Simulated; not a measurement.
# Simulated STM of Rh(110)-(1x2)-N, top site, part 2 of 2

Aim: Tersoff-Hamann images and vacuum spectra of Rh(110)-(1x2)-N, top site.

Plane-wave DFT, r2SCAN, built-in PAW (the session's first sound run).

So far. Step 2 (Relaxing the slab): The work function of the upper face is 5.67 eV. Step 3 (Images and spectra): Over the biases and setpoints the corrugation runs from 0.42 to 0.90 Å.

### Step 4. The same run with other settings

A run with a changed input: it repeats the earlier run that gave the images with kpoints.mp_grid.grid from [8, 22, 1] to [2, 6, 1]; its output block differs too.

Contents of input.yaml:

```yaml
crystal:
  lattice:
    - [7.6, 0.0, 0.0]
    - [0.0, 2.6870057685, 0.0]
    - [0.0, 0.0, 24.5461938498]
  atoms:
    - { symbol: Rh, position: [0.0, 0.0, 0.3462858662] }
    - { symbol: Rh, position: [0.5, 0.0, 0.3462858662] }
    - { symbol: Rh, position: [0.25, 0.5, 0.4010195204] }
    - { symbol: Rh, position: [0.75, 0.5, 0.4010195204] }
    - { symbol: Rh, position: [0.0, 0.0, 0.4521601441] }
    - { symbol: Rh, position: [0.5, 0.0, 0.4538352107] }
    - { symbol: Rh, position: [0.2431803719, 0.5, 0.5123888252] }
    - { symbol: Rh, position: [0.7568196281, 0.5, 0.5123888252] }
    - { symbol: Rh, position: [0.0, 0.0, 0.5690614426] }
    - { symbol: Rh, position: [0.5, 0.0, 0.558221817] }
    - { symbol: "N", position: [0.0, 0.0, 0.6352074945] }
kpoints:
  mp_grid: { grid: [2, 6, 1] }
hamiltonian:
  xc: r2scan
scf:
  occupations: { method: fermi_dirac, width: 0.05 }
  convergence: { dr2_threshold: 1.0e-09 }
  n_extra_bands: 23
efield:
  axis: 3
  dipole_correction: true
  ramp_position: 0.97
  ramp_width: 0.06
output:
  band_densities: [{ e_range: [-0.7, 0] }, { e_range: [0, 0.7] }]
  write_potential: true
  write_density: true
  volumetric_format: npy
```

On the command line:

```bash
$ dft run input.yaml --threads 4 --pin off --max-ram 12288MiB --backend cpu --events-out ev --progress --plain --runs-dir out
```

Wall time 38 s (4 threads of Intel Xeon Platinum 8223CL at 3.00GHz (Skylake/Cascade Lake), shared host); peak memory 2.4 GiB.

```
                                    quantity  this run  earlier run  difference
              work function, upper face (eV)     5.633        5.668      -0.034
              work function, lower face (eV)     4.571        4.521       0.050
               dipole along the normal (e·Å)   -0.1199      -0.1295      0.0095
              decay constant at -0.7 V (Å⁻¹)     1.387        1.395     -0.0087
corrugation at -0.7 V, setpoint from 3 Å (Å)    0.6948       0.6436       0.051
              decay constant at +0.7 V (Å⁻¹)     1.363        1.349       0.014
corrugation at +0.7 V, setpoint from 3 Å (Å)    0.6808       0.6674       0.013
```

What moves beyond 0.01 in its unit (for the dipole 0.5 % and 5e-5 e·Å, for corrugations under 0.1 Å a tenth of their size): dipole along the normal (+0.00953 e·Å), corrugation at -0.7 V, setpoint from 3 Å (+0.0512 Å), work function, lower face (+0.0499 eV), work function, upper face (-0.0345 eV) and decay constant at +0.7 V (+0.0136 Å⁻¹), among others.

The change shows in the results, which are not taken further.

### Step 5. The same run with other settings

Another changed input: it repeats the earlier run that gave the images with kpoints.mp_grid.shift to [0.5, 0.5, 0.0], scf.occupations.method from fermi_dirac to cold, scf.occupations.width from 0.05 to 0.001 and scf.lower_state_search to off; its output block differs too.

input.yaml, as its differences from that of step 4:

```diff
@@ -18,3 +18,3 @@
 kpoints:
-  mp_grid: { grid: [2, 6, 1] }
+  mp_grid: { grid: [8, 22, 1], shift: [0.5, 0.5, 0.0] }
 hamiltonian:
@@ -22,5 +22,6 @@
 scf:
-  occupations: { method: fermi_dirac, width: 0.05 }
+  occupations: { method: cold, width: 0.001 }
   convergence: { dr2_threshold: 1.0e-09 }
   n_extra_bands: 23
+  lower_state_search: "off"
 efield:
```

Elapsed: 3.9 min, on 4 threads; peak memory 4.4 GiB.

This step gave:

```
work function, upper face      : 5.666 eV
work function, lower face      : 4.518 eV
decay constant at -0.7 V       : 1.398 Å⁻¹
decay constant at +0.7 V       : 1.354 Å⁻¹
step between the vacuum levels : 1.148 eV
```

Tip height over the top atom over a1 and a2. Constant current at the density 2.187e-06 e/Å^3, sample bias -0.7 V.

Values in Å, 12 rows by 16 columns, each cell a mean:
```
3.28 3.24 3.14 2.98 2.81 2.69 2.66 2.67 2.68 2.67 2.67 2.74 2.89 3.06 3.19 3.27
3.28 3.23 3.13 2.98 2.81 2.69 2.66 2.67 2.68 2.66 2.66 2.73 2.88 3.05 3.19 3.26
3.27 3.23 3.12 2.97 2.80 2.69 2.66 2.67 2.67 2.66 2.66 2.73 2.88 3.05 3.18 3.26
3.26 3.22 3.12 2.96 2.80 2.68 2.66 2.67 2.67 2.66 2.66 2.72 2.87 3.04 3.17 3.25
3.26 3.21 3.11 2.96 2.79 2.68 2.65 2.67 2.67 2.66 2.66 2.72 2.87 3.03 3.16 3.24
3.25 3.21 3.11 2.96 2.79 2.68 2.65 2.67 2.67 2.66 2.66 2.72 2.86 3.03 3.16 3.24
3.25 3.21 3.11 2.96 2.79 2.68 2.65 2.67 2.67 2.66 2.66 2.72 2.87 3.03 3.16 3.24
3.26 3.22 3.11 2.96 2.79 2.68 2.65 2.67 2.67 2.66 2.66 2.72 2.87 3.04 3.17 3.24
3.27 3.22 3.12 2.97 2.80 2.68 2.66 2.67 2.67 2.66 2.66 2.73 2.87 3.04 3.18 3.25
3.28 3.23 3.13 2.98 2.80 2.69 2.66 2.67 2.67 2.66 2.66 2.73 2.88 3.05 3.18 3.26
3.28 3.24 3.13 2.98 2.81 2.69 2.66 2.67 2.68 2.67 2.67 2.73 2.89 3.06 3.19 3.27
3.28 3.24 3.14 2.98 2.81 2.69 2.66 2.67 2.68 2.67 2.67 2.74 2.89 3.06 3.19 3.27
```
Columns: a1 from 0 to 0.967; rows upwards: a2 from 0 to 0.95.

Tip height over the top atom over a1 and a2. Constant current at the density 5.023e-06 e/Å^3, sample bias +0.7 V.

Ten even steps from '_' (2.61 Å) to '@' (3.29 Å):
```
%%%%%%%%##**++==--::..__________________..::--==++**##%%%%%%
@@%%%%%%##**++==--::..__________________..::--==++**##%%%%%%
@@@@%%%%##**++==--::..__________________..::--==++**##%%%%@@
@@@@%%%%##**++==--::..__________________..::--==++**##%%%%@@
@@@@@@%%##**++==--::..__________________..::--==++**##%%@@@@
@@@@@@%%%%##++==--::..__________________..::--==++##%%%%@@@@
@@@@@@%%%%##**==--::..__________________..::--==**##%%%%@@@@
@@@@@@%%%%##**==--::______________________::--==**##%%%%@@@@
@@@@@@@@%%##**==--::______________________::--==**##%%@@@@@@
@@@@@@@@%%##**==--::______________________::--==**##%%@@@@@@
@@@@@@@@%%##**==--::______________________::--==**##%%@@@@@@
@@@@@@%%%%##**==--::______________________::--==**##%%%%@@@@
@@@@@@%%%%##**==--::..__________________..::--==**##%%%%@@@@
@@@@@@%%%%##++==--::..__________________..::--==++##%%%%@@@@
@@@@@@%%##**++==--::..__________________..::--==++**##%%@@@@
@@@@%%%%##**++==--::..__________________..::--==++**##%%%%@@
@@@@%%%%##**++==--::..__________________..::--==++**##%%%%@@
@@%%%%%%##**++==--::..__________________..::--==++**##%%%%%%
%%%%%%%%##**++==--::..__________________..::--==++**##%%%%%%
%%%%%%%%##**++==--::..__________________..::--==++**##%%%%%%
```
Columns: a1 from 0 to 0.967; rows upwards: a2 from 0 to 0.95.

```
                                    quantity  this run  earlier run  difference
              work function, upper face (eV)     5.666        5.668     -0.0015
              work function, lower face (eV)     4.518        4.521     -0.0023
               dipole along the normal (e·Å)   -0.1295      -0.1295     -8.9e-5
              decay constant at -0.7 V (Å⁻¹)     1.398        1.395      0.0025
corrugation at -0.7 V, setpoint from 3 Å (Å)    0.6381       0.6436     -0.0055
              decay constant at +0.7 V (Å⁻¹)     1.354        1.349      0.0047
corrugation at +0.7 V, setpoint from 3 Å (Å)    0.6807       0.6674       0.013
```

What moves beyond 0.01 in its unit (for the dipole 0.5 % and 5e-5 e·Å, for corrugations under 0.1 Å a tenth of their size): corrugation at +0.7 V, setpoint from 3 Å (+0.0133 Å).

### Step 6. Results

- work function: 5.67 eV
- filled states, sample bias -0.2 V, setpoint the mean density at 3 Å: corrugation 0.76 Å, highest over N
- filled states, sample bias -0.2 V, setpoint the mean density at 5 Å: corrugation 0.53 Å, highest 1.3 Å off the nearest upper atom (N)
- filled states, sample bias -0.7 V, setpoint the mean density at 3 Å: corrugation 0.64 Å, highest over N
- filled states, sample bias -0.7 V, setpoint the mean density at 5 Å: corrugation 0.42 Å, highest over N
- filled states, sample bias -1.5 V, setpoint the mean density at 3 Å: corrugation 0.76 Å, highest over N
- filled states, sample bias -1.5 V, setpoint the mean density at 5 Å: corrugation 0.53 Å, highest over N
- empty states, sample bias +0.2 V, setpoint the mean density at 3 Å: corrugation 0.90 Å, highest 1.3 Å off the nearest upper atom (N)
- empty states, sample bias +0.2 V, setpoint the mean density at 5 Å: corrugation 0.59 Å, highest 1.3 Å off the nearest upper atom (N)
- empty states, sample bias +0.7 V, setpoint the mean density at 3 Å: corrugation 0.67 Å, highest 1.3 Å off the nearest upper atom (N)
- empty states, sample bias +0.7 V, setpoint the mean density at 5 Å: corrugation 0.42 Å, highest 1.3 Å off the nearest upper atom (N)
- empty states, sample bias +1.5 V, setpoint the mean density at 3 Å: corrugation 0.75 Å, highest 1.3 Å off the nearest upper atom (N)
- empty states, sample bias +1.5 V, setpoint the mean density at 5 Å: corrugation 0.46 Å, highest 1.3 Å off the nearest upper atom (N)

In words: The bright spots lie over N or, by bias and height, over a site between the upper atoms in the filled states and over a site between the upper atoms in the empty states, with corrugations from 0.42 to 0.90 Å. Between 3 and 5 Å the density falls as exp(−2κz) with κ from 1.29 to 1.43 Å⁻¹, so the current drops by a factor of 13 to 17 per ångström. The Tersoff-Hamann model takes an s-wave tip and leaves out forces between tip and sample. The in-plane cell was held at the value typed in, not relaxed. Spin-orbit coupling is left out, which matters for the bands of elements this heavy.

[Logs are printed without paths, hosts, clocks, repeated set-up lines and the standing remarks that a program may print on its own settings, such as how far it seeks lower states.]

[Hosts, paths, dates, database ids (printed as entryN), source tags and the programs' standing remarks are cut or masked in the printed files.]
